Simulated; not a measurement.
# Electron–phonon scattering in Mg-Sc-Sc-Mg stack of (100) layers, part 3 of 3

Question: is the lattice of Mg-Sc-Sc-Mg stack of (100) layers stable, and if so, what are its coupling constant and resistivity?

DFT PBEsol, scalar-relativistic, plane waves, PAW; PAW set soft_1.

So far, coupling constant λ: step 5 (electron–phonon run: q 2×2×1, k 6×6×1, scattering 8×8×1) 0.450; step 6 (k-mesh 8×8×1, scattering mesh 12×12×1) 0.425. Also log mean phonon energy ħω_log (meV): step 5 18.2; step 6 18.7.

### Step 7. Resistivity: scattering mesh 16×16×1

The next rung changes the scattering mesh, which samples the Fermi surface.

File input.yaml:

```yaml
crystal:
  lattice:
    - [3.1867580961, 0.0, 0.0]
    - [0.0, 3.1867580961, 0.0]
    - [0.0, 0.0, 37.7304621109]
  atoms:
    - { symbol: Mg, position: [0.0, 0.0, 0.1500216829] }
    - { symbol: Sc, position: [0.5, 0.5, 0.2086648112] }
    - { symbol: Sc, position: [0.0, 0.0, 0.2674817557] }
    - { symbol: Mg, position: [0.5, 0.5, 0.326124884] }
  periodic: [true, true, false]
kpoints:
  mp_grid: { grid: [8, 8, 1] }
hamiltonian:
  xc: pbesol
  pseudopotentials: { kind: paw, paw: { folder: soft_1 }, xc_functional: pbe }
scf:
  occupations: { method: methfessel_paxton, width: 0.2 }
output:
  eigenvalues: true
phonons:
  method: dfpt
  qmesh: [2, 2, 1]
  temperatures: { t_max: 1000, t_step: 50 }
  qpath:
    path: [[0.0, 0.0, 0.0], [0.0, 0.5, 0.0], [0.5, 0.5, 0.0], [0.0, 0.0, 0.0]]
    npoints: 10
  electrical_resistivity:
    mesh: [16, 16, 1]
    temperatures: [20.0, 50.0, 77.0, 100.0, 150.0, 200.0, 300.0, 400.0, 600.0, 800.0]
  superconductivity: { mesh: [16, 16, 1] }
```

On the command line:

```sh
> dft run input.yaml --threads 4 --pin off --max-ram 12288MiB --backend cpu --events-out ev --progress --plain --runs-dir out
```

Numbers of over 12 decimals in the logs are rounded to 6 here.

What it wrote:

```text
[...]
Crystal: 4 atoms, lattice volume = 383.169 Å³
Basis set: ecut = 420 eV, 7527 PW (Γ), exchange–correlation on 48×48×512 points (8 copies of the dense FFT grid, shifted against one another)
Bands: 26, of which v1, the nominal top of the filled ones, is band 21 counted from 1 (20 counted from 0)
Symmetry: 16 space group operations
k-points: 15 of 64 (irreducible under 8 space group operations)
[...]
none_found: no transition down to 0.1 K
[...]
not converged in the mesh (λ, the transition temperature): between neighbouring meshes, the two finest first, λ moves by 16.57 % and 51.81 % and the anisotropic transition temperature over the full bandwidth at μ* = 0.13 by 205.51 % and (not known); converged means that the two finest part by at most 2.00 % and 5.00 %
  vibrations of 4 cells: unjudged by the run; compare a larger repeat
[...]
[key lines of the parts left out:]
SCF converged after 15 iterations
Free energy (F): -8046.048814 eV
Fermi energy:    -3.199991 eV
```

It took 3.8 min on 4 threads of Arm Neoverse V2, shared host; peak memory 3 GiB; 14 min of CPU time.

Numbers from this step:

```
sheet resistance 300K                : 263.1 Ω/square, mean in the plane
resistivity at 300 K                 : 99.27 μΩ cm, mean of the axes, of the whole cell with its vacuum
coupling constant λ                  : 0.3862
density of states at the Fermi level : 2.127 states/eV a spin and cell
log mean phonon energy ħω_log        : 18.42 meV
transport coupling constant λ_tr     : 0.3848, 0.3848, 0 (xx, yy, zz)
Drude plasma energy                  : 2.113, 2.113, 0 eV (xx, yy, zz), of the whole cell with its vacuum
second-moment phonon energy ħω₂      : 20.76 meV
```

By its own test the run is not converged in the mesh. λ = 0.386 and 263 Ω per square at 300 K, against 0.425 and 317 in the run with q 2×2×1, k 8×8×1, scattering 12×12×1 (-9.2 % and -17.0 %). The run's own test puts 12 % between its two finest meshes on the component of the resistivity at 300 K that moves most. By the run's own test λ moves by 17 % between its two finest scattering meshes.

### Step 8. Coupling and resistivity: q 3×3×1, k 9×9×1, scattering 12×12×1

The next rung changes the q mesh, which sets the reach of the force constants and couplings; the k mesh of the density and its response; the scattering mesh, which samples the Fermi surface; the phonon self-energy between the q points, now taken in.

Edit input.yaml of step 7 so:

```diff
@@ -12,3 +12,3 @@
 kpoints:
-  mp_grid: { grid: [8, 8, 1] }
+  mp_grid: { grid: [9, 9, 1] }
 hamiltonian:
@@ -22,3 +22,3 @@
   method: dfpt
-  qmesh: [2, 2, 1]
+  qmesh: [3, 3, 1]
   temperatures: { t_max: 1000, t_step: 50 }
@@ -28,4 +28,4 @@
   electrical_resistivity:
-    mesh: [16, 16, 1]
+    mesh: [12, 12, 1]
     temperatures: [20.0, 50.0, 77.0, 100.0, 150.0, 200.0, 300.0, 400.0, 600.0, 800.0]
-  superconductivity: { mesh: [16, 16, 1] }
+  superconductivity: { mesh: [12, 12, 1] }
```

What it wrote:

```text
[...]
Crystal: 4 atoms, lattice volume = 383.169 Å³
Basis set: ecut = 420 eV, 7527 PW (Γ), exchange–correlation on 48×48×512 points (8 copies of the dense FFT grid, shifted against one another)
Bands: 26, of which v1, the nominal top of the filled ones, is band 21 counted from 1 (20 counted from 0)
Symmetry: 16 space group operations
k-points: 15 of 81 (irreducible under 8 space group operations)
[...]
0.14      0.481         0.488         0.409         0.413         0.476         0.479          0.477
      0.16      0.251         0.254         0.209         0.213         0.257         0.262          0.258
      0.20      0.039         0.040    none_found    none_found    none_found    none_found     none_found
  none_found: no transition down to 0.1 K
[...]
vibrations of 9 cells: unjudged by the run; compare a larger repeat
[...]
[key lines of the parts left out:]
SCF converged after 14 iterations
Free energy (F): -8046.057483 eV
Fermi energy:    -3.159237 eV
```

Run time: 9.4 min. Hardware: 4 threads; peak memory 7.4 GiB.

This step gave:

| Quantity | Value |
| --- | --- |
| zero point energy | 0.1221 eV/cell |
| highest frequency, solved or plainly interpolated | 227.8 cm⁻¹ |
| sheet resistance 300K | 325.6 Ω/square, mean in the plane |
| resistivity at 300 K | 122.9 μΩ cm, mean of the axes, of the whole cell with its vacuum |
| coupling constant λ | 0.4313 |
| density of states at the Fermi level | 2.328 states/eV a spin and cell |
| log mean phonon energy ħω_log | 17.49 meV |
| transport coupling constant λ_tr | 0.4483, 0.4483, 0 (xx, yy, zz) |
| Drude plasma energy | 2.009, 2.009, 0 eV (xx, yy, zz), of the whole cell with its vacuum |
| second-moment phonon energy ħω₂ | 19.80 meV |

By its own test the run is not converged in the mesh. λ = 0.431 and 326 Ω per square at 300 K, against 0.425 and 317 in the run with q 2×2×1, k 8×8×1, scattering 12×12×1 (+1.4 % and +2.8 %). The run's own test puts 10 % between its two finest meshes on the component of the resistivity at 300 K that moves most, more than that change; on the next coarser mesh the mean ρ changes by +5.4 % between the two runs, against +2.8 % on the finest.

### Step 9. Cost and result by level

Times are for 4 threads of Arm Neoverse V2, shared host. Results by setting:

```csv
no.,run,"sheet resistance 300K (Ω/square, mean in the plane)",coupling constant λ,log mean phonon energy ħω_log (meV),time,memory (GiB)
1,"q 2×2×1, k 6×6×1, scattering 8×8×1",237.1,0.4504,18.25,2.7 min,2.6
2,"q 2×2×1, k 8×8×1, scattering 12×12×1",316.8,0.4252,18.67,3.8 min,3.1
3,"q 2×2×1, k 8×8×1, scattering 16×16×1",263.1,0.3862,18.42,3.8 min,3.0
4,"q 3×3×1, k 9×9×1, scattering 12×12×1",325.6,0.4313,17.49,9.4 min,7.4
```

The runs together, line α²F. Table of Eliashberg function α²F, α²F by phonon energy; read off at these points:

```csv
phonon energy (meV),"q 2×2×1, k 6×6×1, scattering 8×8×1","q 2×2×1, k 8×8×1, scattering 12×12×1","q 2×2×1, k 8×8×1, scattering 16×16×1","q 3×3×1, k 9×9×1, scattering 12×12×1"
2.0,0.00126,0.00146,0.00210,0.00199
4.0,0.00781,0.00525,0.00495,0.00581
6.0,0.0147,0.0124,0.0104,0.0124
8.0,0.0220,0.0184,0.0162,0.0237
10.0,0.0376,0.0230,0.0230,0.0308
12.0,0.0394,0.0339,0.0364,0.0572
14.0,0.101,0.0880,0.0699,0.112
16.0,0.214,0.272,0.246,0.226
18.0,0.233,0.198,0.186,0.288
18.9,0.355,0.235,0.215,0.216
20.0,0.214,0.327,0.307,0.279
22.0,0.371,0.373,0.347,0.350
22.9,0.392,0.311,0.286,0.250
24.0,0.308,0.283,0.240,0.184
26.0,0.147,0.280,0.224,0.315
26.6,0.438,0.625,0.537,0.388
26.8,0.446,0.499,0.563,0.404
27.7,0.535,0.413,0.332,0.342
28.0,0.529,0.503,0.398,0.304
```

### Step 10. What came out

- run: PBEsol, q 3×3×1, k 9×9×1, scattering 12×12×1
- coupling constant λ: 0.431
- log mean phonon energy ħω_log: 17.5 meV
- states at the Fermi level: 2.33 states/eV/spin/cell
- sheet resistance at 300 K: 326 Ω per square
- change between its two finest scattering meshes: λ 2 %, resistivity at 300 K 10 %
- time of that run: 9.4 min

What this shows: On the last rung that gave a resistivity at the base settings (q 3×3×1, k 9×9×1, scattering 12×12×1), Mg-Sc-Sc-Mg stack of (100) layers has λ = 0.43 and a phonon-limited sheet resistance of 326 Ω per square at 300 K. Across the runs of step 9 the sheet resistance 300K runs from 237 Ω/square, mean in the plane (q 2×2×1, k 6×6×1, scattering 8×8×1) to 326 Ω/square, mean in the plane (q 3×3×1, k 9×9×1, scattering 12×12×1), while the wall time spans a factor of 3.5. The coupling is moderate (λ = 0.43), so phonons raise the electrons' mass at the Fermi surface by about 43 %. Values of ρ(T) under 50 K rest on the softest modes, mostly interpolated ones, and are the least sure of the table. The high-temperature form ρ = 2π k_B T λ_tr/(ħ ε₀ ω_p²) gives 134 μΩ cm along x at 300 K, against 123 from the Boltzmann equation. Ziman's lowest order at 300 K, 128, lies between: the step down to it comes mostly from the finite phonon energies, and the full solution lies lower still, since it lets the current shift to the states that scatter least. By their share in the modes' patterns, Sc atoms take 58 % of λ. The three lowest branches give 38 % of λ. By the run's own test, which takes the component that moves most, the resistivity at 300 K moves by 10 % between its two finest scattering meshes, so it is not converged. In the run quoted no mode is imaginary at the wavevectors of the 3×3×1 mesh; wavevectors off that mesh are interpolated. Only scattering by harmonic phonons counts; impurities, grain boundaries and thermal expansion are left out. The resistivity belongs to the whole cell, vacuum included; the sheet resistance is the quantity that does not depend on the vacuum. The PAW files were made for PBE; under other functionals the run regenerates their frozen core. The c of the given cell is the typed one; the program laid its own vacuum and ran the layer in a cell 37.7 Å high. The structure was built by hand as an ordered model, and its stability against other phases was not tested.

[Logs are printed without paths, hosts, clocks, repeated set-up lines and the standing remarks that a program may print on its own settings, such as how far it seeks lower states.]

[Hosts, paths, dates, database ids (printed as entryN), source tags and the programs' standing remarks are cut or masked in the printed files.]
